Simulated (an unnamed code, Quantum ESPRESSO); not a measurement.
**InSb (111), zinc blende: biaxial strain and the free axis**

A thin film takes the in-plane lattice of its substrate and is free along the normal. How do the free axis and the stress follow the misfit? The strained cell has c along the film normal; unstrained it is a = 4.6055 Å, b = 4.6055 Å, c = 11.2812 Å, α = 90.00°, β = 90.00°, γ = 120.00°, with 6 atoms.

Calculated with Quantum ESPRESSO 7.5, PBEsol, GBRV 1.5 ultrasoft potentials, cutoff 680 eV, Fermi–Dirac smearing 0.02 eV, k-mesh 7×7×3, no spin polarisation, no spin-orbit coupling.

Relaxed positions at 0 %:

```csv
atom,x,y,z
Sb,0.0000,0.0000,0.7500
Sb,0.3333,0.6667,0.0833
Sb,0.6667,0.3333,0.4166
In,0.0000,0.0000,0.0000
In,0.3333,0.6667,0.3334
In,0.6667,0.3333,0.6667
```

```csv
ε∥ (%),a (Å),c (Å),ε⊥ (%),"σ (GPa, tension positive)"
−3,4.4674,11.4971,1.913,−2.96
−2,4.5134,11.4221,1.249,−1.93
−1,4.5595,11.3496,0.606,−0.95
0,4.6055,11.2783,−0.026,−0.03
2,4.6976,11.1353,−1.294,1.62
3,4.7437,11.0709,−1.864,2.37
```

**Question.** A film of this kind shows the reflection with d = c/12 at 2θ = 111.215° (Cu Kα1, λ = 1.5406 Å). What are its in-plane strain and stress?

Least squares with y = y0 + y1 ε + y2 ε² (ε in %) gives ε⊥ = −0.035 + (−0.6316) ε + (0.0061) ε² and σ = −0.03 + (0.888) ε + (−0.029) ε² GPa. The linear terms put the ratio of free to applied strain at −0.632 and the biaxial modulus at 89 GPa.

Bragg's law gives c = 12λ/(2 sin θ) = 11.2018 Å, so ε⊥ = −0.704 %. Solving the quadratic for the root near zero gives ε∥ = 1.07 % and σ = 0.88 GPa. The run was made at +1 % and its stress is 0.80 GPa.

The negative ε² term means that the crystal stiffens in compression and softens in tension.

The same fit over all rows at other levels or in other programs gives the strain ratio = −0.633 with PBEsol (Quantum ESPRESSO, PseudoDojo) and −0.631 with PBEsol (unnamed code).

Measured cost of this study's runs, whether or not they are used above (PBEsol, InSb), on shared hosts:

| program | run | atoms | k-mesh | cutoff | hardware | runs | wall time |
| --- | --- | --- | --- | --- | --- | --- | --- |
| unnamed code | cell relaxation | 2 | 7×7×7 | 600 eV | 8 threads of Arm Neoverse V1 | 1 | 3.2 s |
| unnamed code | cell relaxation | 6 | 7×7×3 | 600 eV | 8 threads of Arm Neoverse V1 | 4 | 14 to 22 s each |
| unnamed code | cell relaxation and bands | 6 | 7×7×3 | 600 eV | 8 threads of Arm Neoverse V1 | 3 | 30 to 41 s each |

[Logs are printed without paths, hosts, clocks, repeated set-up lines and the standing remarks that a program may print on its own settings, such as how far it seeks lower states.]
